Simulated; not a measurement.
Computed results, one entry a study.

**Stretching the linear Be chain**

The cell holds 1 atom: 1 Be. Its edges and angles: a = 7.500 Å, b = 7.500 Å, c = 2.156 Å, α = 90.0°, β = 90.0°, γ = 90.0°. Vacuum lies along a and b. The structure's axis is c.

* method: DFT PBE, plane waves, PAW; relaxation of a chain's period (and 1 further level or step)
* program: unnamed code
* settings of one run: cutoff 420 eV, 1×1×45 k-mesh, Fermi-Dirac occupations, smearing width 0.05 eV, collinear spin, starting moments 0.5 μB
* cost: 10 runs, 4.2 min in all on 4 threads of Arm Neoverse V1, shared host (the runs of this entry)
* notes: Values taken over the cell’s volume include its vacuum. The program’s warnings: seeded moment not kept. No search over magnetic orders was made; another may lie lower. For the perfect chain only parallel moments were started; its antiparallel and spiral orders were not tested. The lead’s cell of one atom keeps the chain straight and evenly spaced; a zigzag or dimerised form may lie lower.
* relaxed cell length: 2.156 Å
* conductance at period × 0.88: 1.39 G₀
* conductance at period × 1.0: 0.00142 G₀
* conductance at period × 1.13: 3.3e-6 G₀
* conductance at period × 1.3: 1.1e-7 G₀
* absolute moment at period × 0.88: 0.259 μB
* absolute moment at period × 1.0: 0 μB
* absolute moment at period × 1.3: 0 μB

The conductance goes from 1.39 G₀ at the shortest period to 1.1e-7 G₀ at the longest, as band edges move through the Fermi level. Transport is coherent and elastic here: the atoms are frozen, so scattering by vibrations plays no part.

[Hosts, paths, dates, database ids (printed as entryN), source tags and the programs' standing remarks are cut or masked in the printed files.]
